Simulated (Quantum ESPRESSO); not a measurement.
# Zn5Cd3S8 (Cd on 38 % of the Zn sites, one arrangement): spectral function in the small cell's zone, part 5 of 5

How much of the parent's band structure survives the second element in Zn5Cd3S8 (Cd on 38 % of the Zn sites, one arrangement)? Spin–orbit coupling is left out of the bands unless a step names it.

Quantum ESPRESSO 7.5; DFT, LDA, plane waves, ultrasoft GBRV pseudopotentials, scalar-relativistic.

So far, gap on the k-mesh (eV): step 2 (relaxing the atoms) 1.28.

The structure was built from a prototype and need not be the compound's stable phase.

### Step 5. Unfolding onto the small cell (continued)

A(k,E), total over k along the path and E. Zero: valence-band maximum.

Values in eV⁻¹, 12 rows by 16 columns, each cell a mean:
```
0.05 0.08 0.49 1.11 1.51 0.69 0.12 0.05 0.03 0.08 0.66 0.64 0.58 0.77 0.92 1.47
0.04 0.07 0.07 0.08 0.08 0.25 0.65 0.40 0.23 0.62 0.36 0.57 0.61 0.19 0.10 0.08
0.24 0.22 0.15 0.09 0.07 0.22 0.98 1.18 1.22 0.93 0.68 0.34 0.31 0.68 0.15 0.08
0.68 0.67 0.74 0.43 0.11 0.60 0.09 0.17 0.30 0.16 0.05 0.03 0.03 0.15 0.63 0.15
0.06 0.06 0.07 0.50 0.81 0.19 0.04 0.03 0.04 0.03 0.02 0.02 0.03 0.04 0.22 0.78
0.08 0.10 0.20 0.61 1.09 0.25 0.06 0.04 0.04 0.03 0.03 0.03 0.05 0.12 0.37 1.07
1.38 1.46 1.46 1.57 1.49 1.72 0.70 0.15 0.11 0.10 0.10 0.21 0.66 0.96 1.50 1.49
0.33 0.25 0.36 0.47 0.13 0.63 1.21 1.36 0.70 0.61 0.79 0.73 0.52 0.76 0.67 0.15
0.08 0.12 0.57 0.07 0.05 0.11 0.63 0.47 1.05 1.12 0.81 0.76 0.68 0.65 0.17 0.05
0.11 0.55 0.17 0.04 0.04 0.05 0.17 0.66 0.29 0.30 0.41 0.47 0.72 0.26 0.05 0.04
0.79 0.41 0.11 0.10 0.10 0.10 0.11 0.25 0.73 0.77 0.83 0.74 0.28 0.12 0.10 0.09
2.10 1.69 1.42 1.33 1.33 1.33 1.48 1.78 2.09 2.13 2.14 2.07 1.81 1.49 1.35 1.32
```
Columns: k along the path (Å⁻¹) from 0 to 3.70 (not evenly spaced); rows upwards: E (eV) from -6.24 to 6.16.

Peaks of A(k,E) at the labelled points: for each region the eleven nearest the zero at most, each over 6 % of that point's highest, and the highest may be left out; weight and spread sum the levels within three half widths or 0.3 eV, so near peaks share levels. Peaks of the spectral function:

| point | weight on | E (eV) | A (1/eV) | weight near the peak | rms spread of levels (eV) |
| --- | --- | --- | --- | --- | --- |
| L | total | -6.02 | 4.067 | 3.076 | 0.156 |
| L | total | -5.14 | 2.06 | 0.932 | 0.052 |
| L | total | -4.34 | 0.3 | 0.092 | 0.116 |
| L | total | -0.84 | 3.182 | 1.913 | 0.089 |
| L | total | 2.84 | 1.647 | 0.997 | 0.155 |
| Γ | total | -6.06 | 3.128 | 2.594 | 0.172 |
| Γ | total | -0.02 | 5.537 | 2.735 | 0.036 |
| Γ | total | 1.28 | 2.156 | 0.975 | 0 |
| Γ | total | 6.1 | 5.313 | 2.518 | 0.009 |
| X | total | -6.02 | 4.008 | 3.272 | 0.16 |
| X | total | -5.12 | 0.491 | 0.392 | 0.177 |
| X | total | -4.7 | 0.922 | 0.973 | 0.258 |
| X | total | -4.32 | 1.4 | 0.882 | 0.18 |
| X | total | -2.18 | 3.941 | 1.938 | 0.033 |
| X | total | 3.24 | 1.915 | 0.91 | 0.104 |
| X | total | 3.84 | 1.657 | 0.948 | 0.111 |
| U | total | -6.22 | 3.828 | 3.331 | 0.187 |
| U | total | -4.58 | 1.927 | 0.936 | 0.109 |
| U | total | -3.72 | 0.371 | 0.13 | 0.197 |
| U | total | -3.02 | 2.092 | 0.952 | 0 |
| U | total | -1.82 | 1.86 | 0.937 | 0.07 |
| U | total | -1.02 | 0.261 | 0.109 | 0.138 |
| U | total | 3.96 | 1.502 | 0.812 | 0.138 |
| U | total | 5.4 | 1.561 | 0.815 | 0.122 |
| K | total | -6.1 | 3.795 | 3.269 | 0.188 |
| K | total | -4.48 | 1.548 | 0.962 | 0.181 |
| K | total | -3.02 | 2.079 | 0.944 | 0 |
| K | total | -1.76 | 1.87 | 0.993 | 0.109 |
| K | total | 3.86 | 1.843 | 0.946 | 0.138 |
| K | total | 5.36 | 1.475 | 0.751 | 0.091 |

Edge weights, by row:

| state (among the solved points) | E (eV) | k1 | k2 | k3 | weight |
| --- | --- | --- | --- | --- | --- |
| valence top | 0 | 0 | 0 | 0 | 0.902 |
| valence top | 0 | 0 | 0.5 | 0 | 0.06 |
| conduction bottom | 1.28 | 0 | 0 | 0 | 0.975 |
| conduction bottom | 1.28 | 0 | 0.5 | 0 | 0.016 |

States with weight above 0.08 nearest the zero at L of the zone, within the window kept, -6.4 to 6.2 eV (levels that the program groups as degenerate share a row):

| E (eV) | weight, total |
| --- | --- |
| -5.18 | 0.24 |
| -5.12 | 0.60 |
| -4.33 | 0.08 |
| -1.00 | 0.32 |
| -0.99 | 0.15 |
| -0.89 | 0.56 |
| -0.79 | 0.32 |
| -0.77 | 0.56 |
| 2.70 | 0.24 |
| 2.86 | 0.61 |

States with weight above 0.08 nearest the zero at Γ of the zone, within the window kept, -6.4 to 6.2 eV (levels that the program groups as degenerate share a row):

| E (eV) | weight, total |
| --- | --- |
| -6.37 | 0.20 |
| -6.27 | 0.10 |
| -6.20 | 0.09 |
| -6.06 | 0.97 |
| -6.01 | 0.13 |
| -0.08 | 0.93 |
| 0.00 | 1.80 |
| 1.28 | 0.97 |
| 6.10 | 1.62 |
| 6.12 | 0.90 |

States with weight above 0.08 nearest the zero at X of the zone, within the window kept, -6.4 to 6.2 eV (levels that the program groups as degenerate share a row):

| E (eV) | weight, total |
| --- | --- |
| -4.70 | 0.30 |
| -4.33 | 0.58 |
| -2.23 | 0.65 |
| -2.20 | 0.32 |
| -2.18 | 0.33 |
| -2.15 | 0.64 |
| 3.24 | 0.61 |
| 3.25 | 0.23 |
| 3.83 | 0.63 |
| 4.07 | 0.32 |

States with weight above 0.08 nearest the zero at U of the zone, within the window kept, -6.4 to 6.2 eV (levels that the program groups as degenerate share a row):

| E (eV) | weight, total |
| --- | --- |
| -4.57 | 0.84 |
| -3.01 | 0.95 |
| -1.90 | 0.25 |
| -1.80 | 0.66 |
| 3.42 | 0.13 |
| 3.57 | 0.09 |
| 3.96 | 0.63 |
| 4.12 | 0.09 |
| 5.39 | 0.69 |
| 5.76 | 0.10 |

### Step 6. What came out

```yaml
least_gap_of_the_main_run_on_its_meshes_and_path: 1.28 eV
valence_top_among_the_solved_points: 0.00 eV, weight 0.90 at (0.00, 0.00, 0.00) of the small cell's zone
conduction_bottom_among_the_solved_points: 1.28 eV, weight 0.97 at (0.00, 0.00, 0.00) of the small cell's zone
weight_of_the_stored_levels_near_the_edges_6_ev_each_way_at_most_held_by_levels_of_under_half_a_state: 32 %, in 14.3 levels a point
```

**Reading.** In Zn5Cd3S8 (Cd on 38 % of the Zn sites, one arrangement), 43 % of the unfolded weight of the stored levels near the edges (6 eV each way at most) lies in levels of weight 0.8 or more, which follow one band of the small cell, and 32 % in levels under 0.5 (counting the strongest levels, 40 or so a point); close or degenerate levels can share a band's weight without a visible splitting, and the cell has a gap of 1.28 eV. At 21.2 eV the valence spectrum has its highest listed peaks within 10.5 eV at 1.3 eV (S 3p), 6.2 eV (Zn 3d) and 7.4 eV (Cd 4d). At 1486.7 eV the valence spectrum has its highest listed peaks within 13 eV at 6.2 eV (Zn 3d) and 7.4 eV (Cd 4d). The shell named is the one with most of the intensity, cross sections included, not always the one with most states there. In the main run, from 1486.7 eV towards hard X-rays the S 3s share grows by 21 points, as its cross section falls more slowly with photon energy than those of the shells it gains on. Semilocal functionals put filled localised shells such as Cd 4d too near the top of the filled states. The spectra rest on a 4×4×4 mesh, so closely spaced maxima can be ripples of the mesh. Spin–orbit coupling is left out, which matters for the heavy atoms here. Semilocal Kohn–Sham gaps are too small. Point labels of the unfolded spectra are those of the small cell's ideal zone; band tables of other cells use their own zones, and a strained cell shifts the points a little. One cell of 16 atoms and one direction of each star were sampled; over many such cells the split levels would merge into broadened bands.

Measured cost of this study's runs, whether or not they are used above (LDA, Zn5Cd3S8, 16 atoms, cutoff 544.2 eV), all on 4 MPI ranks of Arm Neoverse V1, shared host:

| program | run | k-mesh | wall time |
| --- | --- | --- | --- |
| Quantum ESPRESSO's pw.x | relaxation of atoms | 4×4×4 | 17 min |
| Quantum ESPRESSO's pw.x | SCF | 4×4×4 | 3.2 min |
| Quantum ESPRESSO's projwfc.x | projections | 4×4×4 | 3.6 s |
| Quantum ESPRESSO's pw.x | bands at fixed density | – | 9.3 min |

Each time is that of one step. Some steps read the files of earlier runs, which need not all be listed here.

[Logs are printed without paths, hosts, clocks, repeated set-up lines and the standing remarks that a program may print on its own settings, such as how far it seeks lower states.]

[Hosts, paths, dates, database ids (printed as entryN), source tags and the programs' standing remarks are cut or masked in the printed files.]

[Maps of the electrostatic potential energy from the unnamed code leave out the sawtooth potential of an applied field or a dipole correction, so their vacuum need not be flat; work functions include it.]
